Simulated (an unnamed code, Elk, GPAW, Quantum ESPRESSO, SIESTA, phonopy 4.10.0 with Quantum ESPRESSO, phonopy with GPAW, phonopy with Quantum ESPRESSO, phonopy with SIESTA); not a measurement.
# NaBe3 (Fm-3m): frozen phonons in the unit cell

Aim: the zone-centre modes of NaBe3 (Fm-3m) from the forces on displaced atoms, in more than one program.

Main program and level: Quantum ESPRESSO 7.5; DFT PBE, scalar-relativistic, plane waves, JTH PAW pseudopotentials (first level).

The structure was built from a prototype and need not be the compound's stable phase.

**1. The structure**

It takes space group Fm-3m (No. 225, cubic). Conventional cell: a = 6.164 Å, b = 6.164 Å, c = 6.164 Å, α = 90.00°, β = 90.00°, γ = 90.00°. Na has 8 Be at 2.67 Å nearest. Be has 8 Be at 2.67 Å nearest. Be has 4 Be at 2.67 Å and 4 Na at 2.67 Å nearest. Farther neighbours are not listed.

As a file:

```cif
data_structure
_symmetry_space_group_name_H-M 'P 1'
_symmetry_Int_Tables_number 1
_cell_length_a 4.3589
_cell_length_b 4.3589
_cell_length_c 4.3589
_cell_angle_alpha 60.000
_cell_angle_beta 60.000
_cell_angle_gamma 60.000
_cell_volume 58.56
loop_
_atom_site_label
_atom_site_type_symbol
_atom_site_fract_x
_atom_site_fract_y
_atom_site_fract_z
_atom_site_occupancy
Na1 Na 0.00000 0.00000 0.00000 1
Be2 Be 0.50000 0.50000 0.50000 1
Be3 Be 0.75000 0.75000 0.75000 1
Be4 Be 0.25000 0.25000 0.25000 1
```

**2. A probe with smearing**

A cheap run with smearing and empty bands tells whether the crystal has a gap, which sets the smearing width and the k meshes later on.

This step: DFT PBE, scalar-relativistic, plane waves, PAW; PAW set soft_1 (unnamed code).

File input.yaml:

```yaml
crystal:
  lattice:
    - [-3.08217309, 0.0, 3.08217309]
    - [0.0, 3.08217309, 3.08217309]
    - [-3.08217309, 3.08217309, 0.0]
  atoms:
    - { symbol: Na, position: [0.0, 0.0, 0.0] }
    - { symbol: Be, position: [0.5, 0.5, 0.5] }
    - { symbol: Be, position: [0.75, 0.75, 0.75] }
    - { symbol: Be, position: [0.25, 0.25, 0.25] }
kpoints:
  mp_grid: { grid: [6, 6, 6] }
hamiltonian:
  xc: pbe
  pseudopotentials: { kind: paw, paw: { folder: soft_1 } }
scf:
  occupations: { method: gaussian, width: 0.1 }
output:
  forces: true
  stress: true
  eigenvalues: true
```

Run with:

```
dft run input.yaml --threads 2 --pin off --max-ram 5120MiB --backend cpu --events-out ev --progress --plain --runs-dir out
```

Numbers of over 12 decimals in the logs are rounded to 6 here.

Log:

```text
Engine: dft, x86_64-unknown-linux-gnu
Pseudopotentials: kind: paw
Pseudopotential: Na, paw, valence charge 9, recommended cutoff 420 eV (normal), soft_1/Na.paw
Pseudopotential: Be, paw, valence charge 2, recommended cutoff 420 eV (normal), soft_1/Be.paw
Functional definition: PBE
  parameter kappa = 0.804
  parameter beta = 0.066725
  exchange = pbe_x(kappa = kappa, mu = beta*pi^2/3)
  correlation = pbe_c(beta = beta)
Crystal: 4 atoms, lattice volume = 58.560 Å³
Basis set: ecut = 420 eV, 1139 PW (Γ), exchange–correlation on 60×60×60 points (8 copies of the dense FFT grid, shifted against one another)
Bands: 12, of which v1, the nominal top of the filled ones, is band 8 counted from 1 (7 counted from 0)
Symmetry: 48 space group operations
Space group: Fm-3m (ITA 225), of the structure as read, at distance tolerance 3.9e-5 Å
k-points: 16 of 216
Non-local potential: Na, projectors of the file, l = 0: 3, l = 1: 2, l = 2: 1
[...]
E_smearing   = -0.007542  (= −TS)
  E_closure    = 0.000000  (closes the sum)
  Σ components = -1761.291995   (vs F -1761.291995, Δ=0.00e0)
--- Forces (eV/Å), atoms counted from 1 ---
  atom   1  Na    -0.00000000    -0.00000000     0.00000000
  atom   2  Be    -0.00000000    -0.00000000    -0.00000000
  atom   3  Be    -0.00000000     0.00000000    -0.00000000
  atom   4  Be    -0.00000000     0.00000000     0.00000000
  max |Σ_I F_I| component: 1.04e-17 eV/Å
--- Stress (GPa, compression-positive) ---
       -9.058848      -0.000000       0.000000
       -0.000000      -9.058848       0.000000
        0.000000       0.000000      -9.058848
  P = ⅓ Tr σ = -9.0588 GPa (-90.588 kbar)
--- Band table (eV; the first three rows and the last of 16) ---
  k-point 0: bands = [... 4 lower, -3.2089, 5.3078, 5.3078, 5.3078, 6.3928, 6.3928, 6.3928, 7.7892]
  k-point 1: bands = [... 4 lower, -2.9231, 3.4146, 4.9107, 4.9107, 6.7136, 6.7136, 6.9109, 8.5743]
  k-point 2: bands = [... 4 lower, -2.0793, 1.1871, 4.5314, 4.5314, 6.4238, 6.4238, 6.8695, 8.6802]
  k-point 15: bands = [... 4 lower, 0.3757, 0.3987, 1.3712, 1.9257, 5.6416, 7.9030, 8.4879, 10.7027]
[key lines of the parts left out:]
SCF converged after 6 iterations
Free energy (F): -1761.291995 eV
Fermi energy:    3.914029 eV
```

Elapsed: 4.5 s, on 2 threads of Intel Xeon Platinum 8259CL at 2.50GHz (Skylake/Cascade Lake), shared host; peak memory 0.34 GiB; 4.9 s of CPU time.

Worked out from the results:

```yaml
pressure: -9.059 GPa
volume_per_atom: 14.64 Å³
gap_on_the_k_mesh: 0 eV
```

No gap opens on this mesh, so smearing is kept; the start stands at -9.1 GPa.

**3. The level's own cell, Quantum ESPRESSO PBE**

A level has its own equilibrium cell, which is sought here; levels that aren't relaxed below take the first one's cell. Plane waves with JTH PAW potentials: the basis doesn't move with the atoms and converges with the cutoff.

This step: DFT PBE, scalar-relativistic, plane waves, JTH PAW pseudopotentials (Quantum ESPRESSO 7.5).

File relax.py:

```python
import os
import numpy as np
from ase.io import read, write
from ase.calculators.espresso import Espresso, EspressoProfile
from ase.constraints import FixSymmetry
from ase.optimize import BFGS
from ase.filters import FrechetCellFilter

def calculator(label):
    return Espresso(profile=EspressoProfile(command='mpirun -n 2 pw.x -nk 2', pseudo_dir=os.path.abspath('pseudo')), directory=label,
                    pseudopotentials={'Na': 'Na.upf', 'Be': 'Be.upf'}, kpts=(12, 12, 12),
                    input_data=dict(ecutwfc=68.0, ecutrho=340.0, occupations='smearing', smearing='fd', degauss=0.00735, conv_thr=1e-10,
                                    mixing_beta=0.7, electron_maxstep=200, tprnfor=True, tstress=True))

atoms = read('POSCAR')
atoms.set_constraint(FixSymmetry(atoms, symprec=1e-3))
atoms.calc = calculator('relax')
opt = BFGS(FrechetCellFilter(atoms), trajectory='relax.traj')
if not opt.run(fmax=0.002, steps=80):
    raise RuntimeError('relaxation not converged')
print('cell', atoms.cell.cellpar().round(4), 'volume per atom', round(atoms.get_volume() / len(atoms), 4))
```

File POSCAR:

```
Na Be
 1.0000000000000000
    -3.0821730899999999    0.0000000000000000    3.0821730899999999
     0.0000000000000000    3.0821730899999999    3.0821730899999999
    -3.0821730899999999    3.0821730899999999    0.0000000000000000
 Na  Be 
   1   3
Direct
 -0.0000000000000000  0.0000000000000000 -0.0000000000000000
  0.5000000000000000  0.5000000000000000  0.5000000000000000
  0.7500000000000000  0.7500000000000000  0.7500000000000000
  0.2500000000000000  0.2500000000000000  0.2500000000000000
```

Run with:

```
python relax.py
```

Log:

```text
[clock times left out]
Step          Energy          fmax
BFGS:    0    -2688.791722        0.812478
BFGS:    1    -2688.819157        0.783143
BFGS:    2    -2689.114009        0.191318
BFGS:    3    -2689.127261        0.037357
BFGS:    4    -2689.128132        0.001267
cell [ 4.0787  4.0787  4.0787 60.     60.     60.    ] volume per atom 11.9949
```

The steps of the relaxation:

| step | energy less that of the first step (eV) | volume (Å³) |
| --- | --- | --- |
| 1 | 0.0000 | 58.56 |
| 2 | -0.0274 | 58.05 |
| 3 | -0.3223 | 49.97 |
| 4 | -0.3355 | 47.60 |
| 5 | -0.3364 | 47.98 |

| conventional cell, symmetrised | before | after | change |
| --- | --- | --- | --- |
| a (Å) | 6.164 | 5.768 | -6.4 % |
| b (Å) | 6.164 | 5.768 | -6.4 % |
| c (Å) | 6.164 | 5.768 | -6.4 % |
| volume (Å³/atom) | 14.64 | 11.99 | -18.1 % |

The relaxed structure:

```
Na Be
1.0
    -2.88409    0.00000    2.88409
     0.00000    2.88409    2.88409
    -2.88409    2.88409    0.00000
Na Be
1 3
Cartesian
  0.0000 0.0000 0.0000
  -2.8841 2.8841 2.8841
  -4.3261 4.3261 4.3261
  -1.4420 1.4420 1.4420
```

Worked out from the results:

* volume per atom: 11.99 Å³

The cutoff is raised for this step, since the stress converges more slowly than the forces and a low one would shrink the cell.

**4. Displaced cells, Quantum ESPRESSO PBE (own cell)**

At the zone centre all cells move alike, so single atoms of the unit cell are moved, by 0.02 Å along the few directions that symmetry leaves unlike.

File forces.py:

```python
import os
import numpy as np
from ase.io import read, write
from ase.calculators.espresso import Espresso, EspressoProfile
from glob import glob

def calculator(label):
    return Espresso(profile=EspressoProfile(command='mpirun -n 2 pw.x -nk 2', pseudo_dir=os.path.abspath('pseudo')), directory=label,
                    pseudopotentials={'Na': 'Na.upf', 'Be': 'Be.upf'}, kpts=(12, 12, 12),
                    input_data=dict(ecutwfc=50.0, ecutrho=250.0, occupations='smearing', smearing='fd', degauss=0.00735, conv_thr=1e-10,
                                    mixing_beta=0.7, electron_maxstep=200, tprnfor=True, tstress=False))

forces = []
for name in sorted(glob('POSCAR-*')):
    atoms = read(name, format='vasp')
    atoms.calc = calculator(name.replace('POSCAR', 'disp'))
    forces.append(atoms.get_forces())
    print(name, 'energy', round(atoms.get_potential_energy(), 6), 'eV  largest force', round(float(abs(forces[-1]).max()), 5), 'eV/A', flush=True)
np.save('forces.npy', np.array(forces))
```

File POSCAR:

```
Na Be
 1.0000000000000000
    -2.8840924999999986    0.0000000000000000    2.8840924999999986
     0.0000000000000000    2.8840924999999982    2.8840924999999986
    -2.8840924999999986    2.8840924999999982    0.0000000000000000
 Na  Be 
   1   3
Direct
 -0.0000000000000000  0.0000000000000000  0.0000000000000000
  0.5000000000000000  0.5000000000000000  0.5000000000000000
  0.7500000000000001  0.7500000000000001  0.7500000000000001
  0.2500000000000000  0.2500000000000000  0.2500000000000000
```

File displace.py:

```python
import phonopy
from phonopy.interface.calculator import read_crystal_structure, write_supercells_with_displacements

cell, info = read_crystal_structure('POSCAR', interface_mode='vasp')
ph = phonopy.Phonopy(cell, supercell_matrix=[1, 1, 1], primitive_matrix='P')
ph.generate_displacements(distance=0.02)
write_supercells_with_displacements('vasp', ph.supercell, ph.supercells_with_displacements)
ph.save('phonopy_disp.yaml')
print(len(ph.supercells_with_displacements), 'displaced supercells of', len(ph.supercell), 'atoms')
```

Run with:

```
python displace.py
python forces.py
```

Log:

```text
POSCAR-001 energy -2689.040415 eV  largest force 0.10315 eV/A
POSCAR-002 energy -2689.041156 eV  largest force 0.04862 eV/A
POSCAR-003 energy -2689.041263 eV  largest force 0.04351 eV/A
```

The largest force components lie between 0.044 and 0.10 eV/Å. The forces are taken at 50 Ry, well under the cutoff of the relaxation, so they carry a larger basis error.

**5. From forces to phonons, Quantum ESPRESSO PBE (own cell)**

Forces over shifts give the constants, symmetry fills in the rest, and the drift of the forces is removed so that the acoustic modes vanish at Γ.

File phonons.py:

```python
import numpy as np
import phonopy

ph = phonopy.load('phonopy_disp.yaml', produce_fc=False, is_nac=False)
f = np.load('forces.npy')
ph.forces = f - f.mean(axis=1, keepdims=True)
ph.produce_force_constants()
ph.symmetrize_force_constants()
ph.run_qpoints([[0, 0, 0]])
print('THz', np.round(ph.qpoints.frequencies[0], 3))
ph.set_irreps([0, 0, 0], degeneracy_tolerance=0.05)
ph.show_irreps()
```

Run with:

```
python phonons.py
```

Log:

```text
THz [-0.    -0.     0.     6.639  6.639  6.639 10.484 10.484 10.484 13.024
 13.024 13.024]

-------------------------------
  Irreducible representations
-------------------------------
q-point: [0. 0. 0.]
Point group: m-3m
Point group at q-point: m-3m

Original rotation matrices:

     1         2         3         4         5         6
 --------  --------  --------  --------  --------  --------
  1  0  0  -1  0  0   1  1  1  -1 -1 -1   0  1  0   0 -1  0
  0  1  0   0 -1  0   0  0 -1   0  0  1   1  0  0  -1  0  0
  0  0  1   0  0 -1  -1  0  0   1  0  0  -1 -1 -1   1  1  1

     7         8         9        10        11        12
 --------  --------  --------  --------  --------  --------
  0  0 -1   0  0  1   0  0  1   0  0 -1  -1  0  0   1  0  0
  1  1  1  -1 -1 -1  -1 -1 -1   1  1  1   0 -1  0   0  1  0
  0 -1  0   0  1  0   1  0  0  -1  0  0   1  1  1  -1 -1 -1

    13        14        15        16        17        18
 --------  --------  --------  --------  --------  --------
 -1 -1 -1   1  1  1   0 -1  0   0  1  0   0  0  1   0  0 -1
  0  0  1   0  0 -1  -1  0  0   1  0  0   0  1  0   0 -1  0
  0  1  0   0 -1  0   0  0 -1   0  0  1  -1 -1 -1   1  1  1

    19        20        21        22        23        24
 --------  --------  --------  --------  --------  --------
 -1  0  0   1  0  0  -1 -1 -1   1  1  1   0 -1  0   0  1  0
  0  0 -1   0  0  1   1  0  0  -1  0  0   1  1  1  -1 -1 -1
  0 -1  0   0  1  0   0  0  1   0  0 -1  -1  0  0   1  0  0

    25        26        27        28        29        30
 --------  --------  --------  --------  --------  --------
  1  0  0  -1  0  0   1  1  1  -1 -1 -1   0  1  0   0 -1  0
 -1 -1 -1   1  1  1   0 -1  0   0  1  0   0  0  1   0  0 -1
  0  1  0   0 -1  0   0  0 -1   0  0  1   1  0  0  -1  0  0

    31        32        33        34        35        36
 --------  --------  --------  --------  --------  --------
  0  0 -1   0  0  1  -1 -1 -1   1  1  1   0 -1  0   0  1  0
[...]
37        38        39        40        41        42
 --------  --------  --------  --------  --------  --------
[...]
43        44        45        46        47        48
 --------  --------  --------  --------  --------  --------
[...]
Transformation matrix:

-0.500  0.000 -0.500
 0.000  0.500  0.500
 0.500  0.500  0.000

Rotation matrices after transformation matrix:

     E         i        C4        S4       C4^2       sgh
 --------  --------  --------  --------  --------  --------
[...]
C4        S4       C4^2       sgh       C2        sgd
 --------  --------  --------  --------  --------  --------
[...]
C4^2       sgh       C2        sgd       C3        S6
 --------  --------  --------  --------  --------  --------
[...]
C2        sgd       C3        S6        C4        S4
 --------  --------  --------  --------  --------  --------
[...]
C3        S6        C2        sgd       C3        S6
 --------  --------  --------  --------  --------  --------
[...]
C4        S4        C3        S6        C4        S4
 --------  --------  --------  --------  --------  --------
[...]
0  1  0   0 -1  0   0  0  1   0  0 -1   0  0  1   0  0 -1
  1  0  0  -1  0  0   1  0  0  -1  0  0   0 -1  0   0  1  0

    C3        S6        C2        sgd       C3        S6
 --------  --------  --------  --------  --------  --------
  0 -1  0   0  1  0  -1  0  0   1  0  0   0 -1  0   0  1  0
  0  0  1   0  0 -1   0  0  1   0  0 -1   0  0 -1   0  0  1
 -1  0  0   1  0  0   0  1  0   0 -1  0   1  0  0  -1  0  0

    C2        sgd       C3        S6        C4        S4
 --------  --------  --------  --------  --------  --------
 -1  0  0   1  0  0   0  1  0   0 -1  0   1  0  0  -1  0  0
  0  0 -1   0  0  1   0  0 -1   0  0  1   0  0 -1   0  0  1
  0 -1  0   0  1  0  -1  0  0   1  0  0   0  1  0   0 -1  0

Character table:

  1 (  -0.000): T1u
    ( 3,   0.0) ( 3, 180.0) ( 1,   0.0) ( 1, 180.0) ( 1, 180.0) ( 1,   0.0)
    ( 1,   0.0) ( 1, 180.0) ( 1, 180.0) ( 1,   0.0) ( 1, 180.0) ( 1,   0.0)
    ( 1, 180.0) ( 1,   0.0) ( 1, 180.0) ( 1,   0.0) ( 0,   0.0) ( 0,   0.0)
    ( 1, 180.0) ( 1,   0.0) ( 0,   0.0) ( 0,   0.0) ( 1,   0.0) ( 1, 180.0)
    ( 0,   0.0) ( 0,   0.0) ( 1, 180.0) ( 1,   0.0) ( 0,   0.0) ( 0,   0.0)
    ( 1,   0.0) ( 1, 180.0) ( 0,   0.0) ( 0,   0.0) ( 1,   0.0) ( 1, 180.0)
    ( 0,   0.0) ( 0,   0.0) ( 1, 180.0) ( 1,   0.0) ( 0,   0.0) ( 0,   0.0)
    ( 1, 180.0) ( 1,   0.0) ( 0,   0.0) ( 0,   0.0) ( 1,   0.0) ( 1, 180.0)

  4 (   6.639): T2g
    ( 3,   0.0) ( 3,   0.0) ( 1, 180.0) ( 1, 180.0) ( 1, 180.0) ( 1, 180.0)
    ( 1, 180.0) ( 1, 180.0) ( 1, 180.0) ( 1, 180.0) ( 1,   0.0) ( 1,   0.0)
    ( 1, 180.0) ( 1, 180.0) ( 1,   0.0) ( 1,   0.0) ( 0,   0.0) ( 0,   0.0)
    ( 1,   0.0) ( 1,   0.0) ( 0,   0.0) ( 0,   0.0) ( 1, 180.0) ( 1, 180.0)
    ( 0,   0.0) ( 0,   0.0) ( 1,   0.0) ( 1,   0.0) ( 0,   0.0) ( 0,   0.0)
    ( 1, 180.0) ( 1, 180.0) ( 0,   0.0) ( 0,   0.0) ( 1, 180.0) ( 1, 180.0)
    ( 0,   0.0) ( 0,   0.0) ( 1,   0.0) ( 1,   0.0) ( 0,   0.0) ( 0,   0.0)
    ( 1,   0.0) ( 1,   0.0) ( 0,   0.0) ( 0,   0.0) ( 1, 180.0) ( 1, 180.0)

  7 (  10.484): T1u
[...]
10 (  13.024): T1u
    ( 3,   0.0) ( 3, 180.0) ( 1,   0.0) ( 1, 180.0) ( 1, 180.0) ( 1,   0.0)
    ( 1,   0.0) ( 1, 180.0) ( 1, 180.0) ( 1,   0.0) ( 1, 180.0) ( 1,   0.0)
    ( 1, 180.0) ( 1,   0.0) ( 1, 180.0) ( 1,   0.0) ( 0,   0.0) ( 0,   0.0)
    ( 1, 180.0) ( 1,   0.0) ( 0,   0.0) ( 0,   0.0) ( 1,   0.0) ( 1, 180.0)
    ( 0,   0.0) ( 0,   0.0) ( 1, 180.0) ( 1,   0.0) ( 0,   0.0) ( 0,   0.0)
    ( 1,   0.0) ( 1, 180.0) ( 0,   0.0) ( 0,   0.0) ( 1,   0.0) ( 1, 180.0)
    ( 0,   0.0) ( 0,   0.0) ( 1, 180.0) ( 1,   0.0) ( 0,   0.0) ( 0,   0.0)
    ( 1, 180.0) ( 1,   0.0) ( 0,   0.0) ( 0,   0.0) ( 1,   0.0) ( 1, 180.0)
```

Worked out from the results:

```yaml
highest_optical_zone_centre_mode_no_lo_to_term: 434.4 cm⁻¹
lowest_optical_zone_centre_mode: 221.4 cm⁻¹
```

No LO-TO term; unit eigenvectors of the mass-weighted matrix. The modes at Γ (shares of kinetic energy by element, %):

| mode | frequency (cm⁻¹) | symmetry | Na % | Be % |
| --- | --- | --- | --- | --- |
| 1 | 0.0 | T1u | 46 | 54 |
| 2 | 0.0 | T1u | 46 | 54 |
| 3 | 0.0 | T1u | 46 | 54 |
| 4 | 221.4 | T2g | 0 | 100 |
| 5 | 221.4 | T2g | 0 | 100 |
| 6 | 221.4 | T2g | 0 | 100 |
| 7 | 349.7 | T1u | 22 | 78 |
| 8 | 349.7 | T1u | 22 | 78 |
| 9 | 349.7 | T1u | 22 | 78 |
| 10 | 434.4 | T1u | 32 | 68 |
| 11 | 434.4 | T1u | 32 | 68 |
| 12 | 434.4 | T1u | 32 | 68 |

Displacements in mode 6 (221.4 cm⁻¹), the largest set to 1:
```
Na1  0.00  0.00  0.00
Be2  0.00  0.00  0.00
Be3 -0.05  0.19  1.00
Be4  0.05 -0.19 -1.00
```

Displacements in mode 10 (434.4 cm⁻¹), the largest set to 1:
```
Na1  0.00  0.14  0.63
Be2  0.00  0.08  0.39
Be3  0.00 -0.22 -1.00
Be4  0.00 -0.22 -1.00
```

The lowest optical mode at Γ lies at 221 cm⁻¹.

**6. The level's own cell, GPAW PBE**

A level has its own equilibrium cell, which is sought here; levels that aren't relaxed below take the first one's cell. Plane waves don't move with the atoms and converge with the cutoff; the PAW setups add fixed atomic parts.

This step: DFT PBE, scalar-relativistic, plane waves, GPAW PAW setups (GPAW 26.7.0).

File relax.py:

```python
import os
import numpy as np
from ase.io import read, write
from gpaw import GPAW, PW, FermiDirac
from ase.constraints import FixSymmetry
from ase.optimize import BFGS
from ase.filters import FrechetCellFilter

def calculator(label):
    return GPAW(mode=PW(850), xc='PBE', kpts={'size': (12, 12, 12), 'gamma': True}, occupations=FermiDirac(0.1),
                convergence={'forces': 1e-4, 'density': 1e-7}, maxiter=200, txt=label + '.txt')

atoms = read('POSCAR')
atoms.set_constraint(FixSymmetry(atoms, symprec=1e-3))
atoms.calc = calculator('relax')
opt = BFGS(FrechetCellFilter(atoms), trajectory='relax.traj')
if not opt.run(fmax=0.002, steps=80):
    raise RuntimeError('relaxation not converged')
print('cell', atoms.cell.cellpar().round(4), 'volume per atom', round(atoms.get_volume() / len(atoms), 4))
```

POSCAR is that of step 4.

Run with:

```
mpirun -n 2 gpaw python relax.py
```

Log:

```text
[clock times left out]
Step          Energy          fmax
BFGS:    0       -9.437201        0.009228
BFGS:    1       -9.437204        0.008740
BFGS:    2       -9.437238        0.000019
cell [ 4.0813  4.0813  4.0813 60.     60.     60.    ] volume per atom 12.0174
cell [ 4.0813  4.0813  4.0813 60.     60.     60.    ] volume per atom 12.0174
```

Little changed from the start: no atom moved by 0.005 Å and no cell edge by 0.1 %.

Worked out from the results:

* volume per atom: 12.02 Å³

Its volume is 0.2 % above that of the first level. The cutoff is raised for this step, since the stress converges more slowly than the forces and a low one would shrink the cell.

(Continued in part 2 of 2.)

[Host names and launcher messages were left out of these logs when they were recorded.]

[Logs are printed without paths, hosts, clocks, repeated set-up lines and the standing remarks that a program may print on its own settings, such as how far it seeks lower states.]

[Hosts, paths, dates, database ids (printed as entryN), source tags and the programs' standing remarks are cut or masked in the printed files.]
